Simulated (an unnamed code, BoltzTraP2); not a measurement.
## NaTlCl2 (invented, alpha-NaFeO2 type): deformation potentials from strained cells

Aim: how do the band edges of NaTlCl2 (invented, alpha-NaFeO2 type) move and split under small strains? The cell was relaxed beforehand at this level; its volume lies 1.1 % under that of the starting entry.

Method: DFT PBE, scalar-relativistic, plane waves, PAW, in the unnamed code.

## 1. Starting point

It takes space group R-3m (No. 166, trigonal). The conventional cell has a = 4.266 Å, b = 4.266 Å, c = 21.774 Å, α = 90.00°, β = 90.00°, γ = 120.00°. Na has 6 Cl at 2.91 Å nearest. Tl has 6 Cl at 3.22 Å nearest. Cl has 3 Na at 2.91 Å and 3 Tl at 3.22 Å nearest. Farther neighbours and most contacts between anions are not listed.

## 2. Tighter thresholds

The runs that follow take small differences, which need a base closer to rest than an ordinary relaxation gives.

The input, input.yaml:

```yaml
crystal:
  lattice:
    - [2.1330000256, 1.2314879683, 7.258136193]
    - [-2.1330000256, 1.2314879683, 7.258136193]
    - [0.0, -2.4629764485, 7.2581361061]
  atoms:
    - { symbol: Na, position: [1.0, 0.0, 0.0] }
    - { symbol: Tl, position: [0.5, 0.5, 0.5] }
    - { symbol: Cl, position: [0.2622220431, 0.2622220431, 0.2622220431] }
    - { symbol: Cl, position: [0.7377779569, 0.7377779569, 0.7377779569] }
kpoints:
  mp_grid: { grid: [6, 6, 6] }
hamiltonian:
  xc: pbe
scf:
  occupations: { method: fixed }
output:
  forces: true
  stress: true
  eigenvalues: true
  write_density: true
  write_potential: true
  elf: true
  volumetric_format: npy
relax:
  adjacent_minimum: "off"
  f_tol: 0.001
  max_steps: 60
  cell: { stress_tol: 0.01 }
```

The run is started by

```console
$ dft run input.yaml --threads 2 --pin off --max-ram 5120MiB --backend cpu --events-out ev --progress --plain --runs-dir out
```

Numbers of over 12 decimals in the logs are rounded to 6 here.

The program printed:

```text
[...]
cell:  # Å, volume = 114.4252 Å³
    - [2.132993, 1.231484, 7.260262]
    - [-2.132993, 1.231484, 7.260262]
    - [0, -2.462968, 7.260262]
  atoms:
    - { symbol: Na, position: [1.0, -5.551115123125783e-17, 5.551115123125783e-17] }
    - { symbol: Tl, position: [0.500000, 0.500000, 0.5] }
    - { symbol: Cl, position: [0.262246, 0.262246, 0.262246] }
    - { symbol: Cl, position: [0.737754, 0.737754, 0.737754] }
[key lines of the parts left out:]
SCF converged after 6 iterations
Free energy (F): -15095.176629 eV
Fermi energy:    2.601361 eV
P = ⅓ Tr σ = 0.0023 GPa (0.023 kbar)
```

It took 7.2 s on 2 threads of Intel Xeon Platinum 8259CL at 2.50GHz (Skylake/Cascade Lake), shared host; peak memory 0.48 GiB.

Little changed from the start: no atom moved by 0.005 Å and no cell edge by 0.1 %.

This step gave:

| Property | Result |
| --- | --- |
| free energy | -15095.1766 eV |
| pressure | 0.002339 GPa |
| energy per atom | -3773.7942 eV |
| volume per atom | 28.61 Å³ |
| VBM k | -0.5, -0.5, -0.5 |
| CBM k | 0, -0.5, -0.5 |
| gap on the ground-state mesh | 3.244 eV |
| direct gap on the ground-state mesh | 3.496 eV |

## 3. Curvature at the band edges

The curvature is taken from levels at small steps around each extremum, in 13 directions and at two step lengths.

The input, input.yaml:

```yaml
crystal:
  lattice:
    - [2.1329928417, 1.2314838206, 7.2602617295]
    - [-2.1329928417, 1.2314838206, 7.2602617295]
    - [0.0, -2.4629681534, 7.2602616426]
  atoms:
    - { symbol: Na, position: [1.0, 0.0, 0.0] }
    - { symbol: Tl, position: [0.5, 0.5, 0.5] }
    - { symbol: Cl, position: [0.2622459268, 0.2622459268, 0.2622459268] }
    - { symbol: Cl, position: [0.7377540732, 0.7377540732, 0.7377540732] }
kpoints:
  mp_grid: { grid: [6, 6, 6] }
hamiltonian:
  xc: pbe
scf:
  occupations: { method: gaussian, width: 0.01 }
  n_extra_bands: 10
output:
  eigenvalues: true
  eigenstates:
    kpoints:
      - [0.0, -0.5, -0.5]
      - [0.002715811, -0.502715811, -0.5]
      - [0.001567974, -0.498432026, -0.503135948]
      - [0.009244052, -0.490755948, -0.490755948]
      - [0.003029093, -0.500811643, -0.50221745]
      - [0.000811643, -0.503029093, -0.49778255]
      - [0.0084569, -0.495383836, -0.493463468]
      - [-0.004616164, -0.5084569, -0.506536532]
      [... 204 more points cut here ...]
checkpoint:
  read: start.run
  write: ck
  compress: false
  write_wavefunctions: false
  write_every: 100000
```

The program printed:

```text
Warning: checkpoint.read: basis.xc_grid differs: saved 2, current 1 (points along each axis for each point of the dense box; where the key is left out runs that use forces, runs that use the stress, dielectric runs by a finite field, finite-displacement phonons, runs of phonons.displacement_patterns under a GGA or a meta-GGA, phonons by method: dfpt, dielectric runs by the response, runs on support functions, runs on [...]
[...]
--- Band table (eV; the first three rows and the last of 32) ---
  k-point 0: bands = [... 14 lower, 1.4198, 1.5072, 1.5072, 1.5939, 6.7744, 8.7365, 9.1622, 9.1622, ... 6 higher]
  k-point 1: bands = [... 14 lower, 1.3570, 1.4421, 1.4451, 2.1678, 7.1917, 7.6822, 9.0304, 9.4757, ... 6 higher]
  k-point 2: bands = [... 14 lower, 1.2480, 1.2596, 1.3041, 2.2648, 6.6329, 7.7763, 8.7329, 9.6659, ... 6 higher]
  k-point 31: bands = [... 14 lower, 1.3485, 1.5796, 1.5796, 2.6014, 6.0972, 9.2563, 9.2563, 9.7246, ... 6 higher]
[key lines of the parts left out:]
SCF converged after 3 iterations
Free energy (F): -15095.176665 eV
Fermi energy:    4.223142 eV
```

Wall time 11 s (2 threads); peak memory 0.62 GiB; 21 s of CPU time.

This step gave:

* free energy: -15095.1767 eV
* gap: 3.244 eV
* least direct gap at the extrema: 3.496 eV

Principal masses from central differences at 0.008 and 0.03 1/Å; none where several bands meet, where no mass tensor could be fitted or where the gap at the point is too small for a parabola. Band extrema:

```
      band       point    k1      k2       k3  valleys in the zone  degeneracy  E - E_VBM (eV)  direct gap there (eV)  m1 (m_e)  m2 (m_e)  m3 (m_e)  DOS mass of one valley (m_e)  conductivity mass (m_e)  non-parabolicity (1/eV)
conduction           F     0    -0.5     -0.5                    3           1           3.244                  4.214      0.49     0.666     0.989                         0.686                    0.659                        -
conduction           T  -0.5    -0.5     -0.5                    1           1           3.496                  3.496     0.403     0.403     0.455                          0.42                    0.419                        -
   valence           T  -0.5    -0.5     -0.5                    1           1               0                  3.496     0.414      2.34      2.34                          1.31                    0.917                        -
   valence  Γ-S_0 0.55     0  0.1893  -0.1893                    6           1          -0.258                  4.324      1.12      1.98      2.48                          1.77                     1.67                        -
```

The refined gap is 3.244 eV, within a few meV of the value on the ground-state mesh. Spin–orbit coupling is left out, and with these heavy atoms it can move the edges and change the masses.

## 4. Strained cell: uniform, +0.5 %

Uniform scaling of the cell gives the volume potentials and the stiffness against it.

The cell differs from the one that the last finished run ended in (a 7.667 → 7.705 Å, b 7.667 → 7.705 Å, c 7.667 → 7.705 Å).

The input, input.yaml:

```yaml
crystal:
  lattice:
    - [2.1436578059, 1.2376412397, 7.2965630381]
    - [-2.1436578059, 1.2376412397, 7.2965630381]
    - [0.0, -2.4752829942, 7.2965629508]
  atoms:
    - { symbol: Na, position: [1.0, 0.0, 0.0] }
    - { symbol: Tl, position: [0.5, 0.5, 0.5] }
    - { symbol: Cl, position: [0.2622459268, 0.2622459268, 0.2622459268] }
    - { symbol: Cl, position: [0.7377540732, 0.7377540732, 0.7377540732] }
kpoints:
  mp_grid: { grid: [6, 6, 6] }
hamiltonian:
  xc: pbe
scf:
  occupations: { method: gaussian, width: 0.01 }
  n_extra_bands: 7
output:
  forces: true
  stress: true
  eigenvalues: true
  eigenstates:
    kpoints:
      - [0.0, 0.5, 0.5]
      - [0.5, 0.0, 0.5]
      - [0.5, 0.5, 0.0]
      - [0.5, 0.5, 0.5]
      - [0.5, 0.5, 0.5]
  write_potential: true
  volumetric_format: npy
relax:
  adjacent_minimum: "off"
  f_tol: 0.002
  max_steps: 30
```

The program printed:

```text
[...]
--- Relaxed structure (3 steps of the walk, 3 accepted, 0 SCFs on fresh bases) ---
  F+E_penalty+E_count = -15095.17506368 eV   max|allowed force component| = 1.663e-3 eV/Å
  atoms:
    - { symbol: Na, position: [1.0, -5.551115123125783e-17, -5.551115123125783e-17] }
    - { symbol: Tl, position: [0.5, 0.5, 0.5] }
    - { symbol: Cl, position: [0.262066, 0.262066, 0.262066] }
    - { symbol: Cl, position: [0.737934, 0.737934, 0.737934] }
[key lines of the parts left out:]
SCF converged after 2 iterations
Free energy (F): -15095.175064 eV
Fermi energy:    4.083920 eV
P = ⅓ Tr σ = -0.2910 GPa (-2.910 kbar)
```

It took 7 s on 2 threads; peak memory 0.48 GiB.

Hardly anything moved in the relaxation; the energy changed by under 0.2 meV an atom.

From the run's Fermi level; bands 1 to 18 are filled. Levels at the listed points:

```
 k1   k2   k3  band 16 (eV)  band 17 (eV)  band 18 (eV)  band 19 (eV)  band 20 (eV)  band 21 (eV)
  0  0.5  0.5        -2.793        -2.745        -2.583         1.635         3.954         4.194
0.5    0  0.5        -2.793        -2.745        -2.583         1.635         3.954         4.194
0.5  0.5    0        -2.793        -2.745        -2.583         1.635         3.954         4.194
0.5  0.5  0.5        -2.619        -2.619        -1.635         1.863         4.991         4.991
0.5  0.5  0.5        -2.619        -2.619        -1.635         1.863         4.991         4.991
```

The pressure is -0.29 GPa.

## 5. Strained cell: uniform, -0.5 %

The opposite sign, so that central differences cancel the even orders.

The cell differs from the one that the last finished run ended in (a 7.705 → 7.628 Å, b 7.705 → 7.628 Å, c 7.705 → 7.628 Å).

Changes to input.yaml since step 4:

```diff
@@ -2,5 +2,5 @@
   lattice:
-    - [2.1436578059, 1.2376412397, 7.2965630381]
-    - [-2.1436578059, 1.2376412397, 7.2965630381]
-    - [0.0, -2.4752829942, 7.2965629508]
+    - [2.1223278775, 1.2253264015, 7.2239604208]
+    - [-2.1223278775, 1.2253264015, 7.2239604208]
+    - [0.0, -2.4506533127, 7.2239603344]
   atoms:
```

The program printed:

```text
[...]
Crystal: 4 atoms, lattice volume = 112.717 Å³
Basis set: ecut = 420 eV, 2209 PW (Γ), FFT grids on a1−a2, a2, −a2+a3, exchange–correlation on 60×108×60 points (8 copies of the dense FFT grid, shifted against one another)
Bands: 25, of which v1, the nominal top of the filled ones, is band 18 counted from 1 (17 counted from 0)
Symmetry: 12 space group operations
[...]
--- Relaxed structure (2 steps of the walk, 2 accepted, 0 SCFs on fresh bases) ---
  F+E_penalty+E_count = -15095.17495306 eV   max|allowed force component| = 7.644e-4 eV/Å
  atoms:
    - { symbol: Na, position: [1.0, -5.551115123125783e-17, 0.0] }
    - { symbol: Tl, position: [0.500000, 0.500000, 0.500000] }
    - { symbol: Cl, position: [0.262438, 0.262438, 0.262438] }
    - { symbol: Cl, position: [0.737562, 0.737562, 0.737562] }
[key lines of the parts left out:]
SCF converged after 4 iterations
Free energy (F): -15095.174953 eV
Fermi energy:    4.365134 eV
P = ⅓ Tr σ = 0.3184 GPa (3.184 kbar)
```

Wall time 5.4 s (2 threads); peak memory 0.48 GiB.

No atom moved by 0.005 Å in the relaxation.

From the run's Fermi level; bands 1 to 18 are filled. Levels at the listed points:

```
 k1   k2   k3  band 16 (eV)  band 17 (eV)  band 18 (eV)  band 19 (eV)  band 20 (eV)  band 21 (eV)
  0  0.5  0.5        -2.845        -2.801        -2.601         1.607         4.002         4.241
0.5    0  0.5        -2.845        -2.801        -2.601         1.607         4.002         4.241
0.5  0.5    0        -2.845        -2.801        -2.601         1.607         4.002         4.241
0.5  0.5  0.5        -2.668        -2.668        -1.607         1.886         5.075         5.075
0.5  0.5  0.5        -2.668        -2.668        -1.607         1.886         5.075         5.075
```

The pressure is 0.32 GPa.

## 6. Strained cell: along x, +0.5 %

A stretch along x gives the potentials and stresses for that axis.

The cell differs from the one that the last finished run ended in (a 7.628 → 7.670 Å, b 7.628 → 7.670 Å, c 7.628 → 7.667 Å).

Changes to input.yaml since step 5:

```diff
@@ -2,5 +2,5 @@
   lattice:
-    - [2.1223278775, 1.2253264015, 7.2239604208]
-    - [-2.1223278775, 1.2253264015, 7.2239604208]
-    - [0.0, -2.4506533127, 7.2239603344]
+    - [2.1436578059, 1.2314838206, 7.2602617295]
+    - [-2.1436578059, 1.2314838206, 7.2602617295]
+    - [0.0, -2.4629681534, 7.2602616426]
   atoms:
```

The program printed:

```text
[...]
Crystal: 4 atoms, lattice volume = 114.997 Å³
Basis set: ecut = 420 eV, 2237 PW (Γ), FFT grids on a1−a2, a2, −a2+a3, exchange–correlation on 60×108×60 points (8 copies of the dense FFT grid, shifted against one another)
Bands: 25, of which v1, the nominal top of the filled ones, is band 18 counted from 1 (17 counted from 0)
Symmetry: 4 space group operations
[...]
--- Relaxed structure (3 steps of the walk, 3 accepted, 0 SCFs on fresh bases) ---
  F+E_penalty+E_count = -15095.17637130 eV   max|allowed force component| = 6.089e-4 eV/Å
  atoms:
    - { symbol: Na, position: [1.0, 0.0, 0.0] }
    - { symbol: Tl, position: [0.5, 0.5, 0.5] }
    - { symbol: Cl, position: [0.261898, 0.261898, 0.262755] }
    - { symbol: Cl, position: [0.738102, 0.738102, 0.737245] }
[key lines of the parts left out:]
SCF converged after 4 iterations
Free energy (F): -15095.176371 eV
Fermi energy:    4.180158 eV
P = ⅓ Tr σ = -0.0914 GPa (-0.914 kbar)
```

The job ended after 14 s (2 threads; peak memory 0.55 GiB; 27 s of CPU time).

Hardly anything moved in the relaxation; the energy changed by under 0.2 meV an atom.

From the run's Fermi level; bands 1 to 18 are filled. Levels at the listed points:

```
 k1   k2   k3  band 16 (eV)  band 17 (eV)  band 18 (eV)  band 19 (eV)  band 20 (eV)  band 21 (eV)
  0  0.5  0.5        -2.809        -2.765        -2.589         1.635         3.968         4.221
0.5    0  0.5        -2.809        -2.765        -2.589         1.635         3.968         4.221
0.5  0.5    0        -2.813        -2.775        -2.592         1.627         3.964         4.176
0.5  0.5  0.5        -2.645        -2.639        -1.627         1.864         4.991         5.022
0.5  0.5  0.5        -2.645        -2.639        -1.627         1.864         4.991         5.022
```

## 7. Strained cell: along x, -0.5 %

The same strain reversed: the difference of the two runs gives the linear term.

The cell differs from the one that the last finished run ended in (γ 32.5 → 32.2°; other edges change by under 0.2 %).

Changes to input.yaml since step 6:

```diff
@@ -2,4 +2,4 @@
   lattice:
-    - [2.1436578059, 1.2314838206, 7.2602617295]
-    - [-2.1436578059, 1.2314838206, 7.2602617295]
+    - [2.1223278775, 1.2314838206, 7.2602617295]
+    - [-2.1223278775, 1.2314838206, 7.2602617295]
     - [0.0, -2.4629681534, 7.2602616426]
```

The program printed:

```text
[...]
Crystal: 4 atoms, lattice volume = 113.853 Å³
Basis set: ecut = 420 eV, 2221 PW (Γ), FFT grids on a1−a2, a2, −a2+a3, exchange–correlation on 60×108×60 points (8 copies of the dense FFT grid, shifted against one another)
Bands: 25, of which v1, the nominal top of the filled ones, is band 18 counted from 1 (17 counted from 0)
Symmetry: 4 space group operations
[...]
--- Relaxed structure (3 steps of the walk, 3 accepted, 0 SCFs on fresh bases) ---
  F+E_penalty+E_count = -15095.17637157 eV   max|allowed force component| = 6.200e-4 eV/Å
  atoms:
    - { symbol: Na, position: [1.0, -5.551115123125783e-17, 5.551115123125783e-17] }
    - { symbol: Tl, position: [0.500000, 0.500000, 0.500000] }
    - { symbol: Cl, position: [0.262579, 0.262579, 0.261763] }
    - { symbol: Cl, position: [0.737421, 0.737421, 0.738237] }
[key lines of the parts left out:]
SCF converged after 4 iterations
Free energy (F): -15095.176372 eV
Fermi energy:    4.262629 eV
P = ⅓ Tr σ = 0.0991 GPa (0.991 kbar)
```

Run time: 14 s. Hardware: 2 threads; peak memory 0.54 GiB.

Hardly anything moved in the relaxation; the energy changed by under 0.2 meV an atom.

From the run's Fermi level; bands 1 to 18 are filled. Levels at the listed points:

```
 k1   k2   k3  band 16 (eV)  band 17 (eV)  band 18 (eV)  band 19 (eV)  band 20 (eV)  band 21 (eV)
  0  0.5  0.5        -2.825        -2.777        -2.591         1.613         3.991         4.218
0.5    0  0.5        -2.825        -2.777        -2.591         1.613         3.991         4.218
0.5  0.5    0        -2.822        -2.767        -2.588          1.62         3.996         4.264
0.5  0.5  0.5        -2.644        -2.638        -1.613         1.888         5.048          5.08
0.5  0.5  0.5        -2.644        -2.638        -1.613         1.888         5.048          5.08
```

## 8. Strained cell: along z, +0.5 %

A stretch along z gives the potentials and stresses for that axis.

The cell differs from the one that the last finished run ended in (a 7.664 → 7.701 Å, b 7.664 → 7.701 Å, c 7.667 → 7.701 Å).

Changes to input.yaml since step 7:

```diff
@@ -2,5 +2,5 @@
   lattice:
-    - [2.1223278775, 1.2314838206, 7.2602617295]
-    - [-2.1223278775, 1.2314838206, 7.2602617295]
-    - [0.0, -2.4629681534, 7.2602616426]
+    - [2.1329928417, 1.2314838206, 7.2965630381]
+    - [-2.1329928417, 1.2314838206, 7.2965630381]
+    - [0.0, -2.4629681534, 7.2965629508]
   atoms:
```

The program printed:

```text
[...]
Crystal: 4 atoms, lattice volume = 114.997 Å³
Basis set: ecut = 420 eV, 2221 PW (Γ), FFT grids on a1−a2, a2, −a2+a3, exchange–correlation on 60×108×60 points (8 copies of the dense FFT grid, shifted against one another)
Bands: 25, of which v1, the nominal top of the filled ones, is band 18 counted from 1 (17 counted from 0)
Symmetry: 12 space group operations
[...]
--- Relaxed structure (2 steps of the walk, 2 accepted, 0 SCFs on fresh bases) ---
  F+E_penalty+E_count = -15095.17634831 eV   max|allowed force component| = 6.602e-4 eV/Å
  atoms:
    - { symbol: Na, position: [1.000000, -1.1102230246251565e-16, 0.0] }
    - { symbol: Tl, position: [0.500000, 0.500000, 0.5] }
    - { symbol: Cl, position: [0.262162, 0.262162, 0.262162] }
    - { symbol: Cl, position: [0.737838, 0.737838, 0.737838] }
[key lines of the parts left out:]
SCF converged after 4 iterations
Free energy (F): -15095.176348 eV
Fermi energy:    4.164739 eV
P = ⅓ Tr σ = -0.1089 GPa (-1.089 kbar)
```

The job ended after 5.3 s (2 threads; peak memory 0.48 GiB; 10 s of CPU time).

From the run's Fermi level; bands 1 to 18 are filled. Levels at the listed points:

```
 k1   k2   k3  band 16 (eV)  band 17 (eV)  band 18 (eV)  band 19 (eV)  band 20 (eV)  band 21 (eV)
  0  0.5  0.5        -2.806        -2.749        -2.581          1.62         3.982         4.223
0.5    0  0.5        -2.806        -2.749        -2.581          1.62         3.982         4.223
0.5  0.5    0        -2.806        -2.749        -2.581          1.62         3.982         4.223
0.5  0.5  0.5        -2.618        -2.618         -1.62         1.888          5.05          5.05
0.5  0.5  0.5        -2.618        -2.618         -1.62         1.888          5.05          5.05
```

(Part 1 of 2 ends here.)

[Launcher and loader lines and one remark on files are left out of these logs.]

[Logs are printed without paths, hosts, clocks, repeated set-up lines and the standing remarks that a program may print on its own settings, such as how far it seeks lower states.]

[Hosts, paths, dates, database ids (printed as entryN), source tags and the programs' standing remarks are cut or masked in the printed files.]
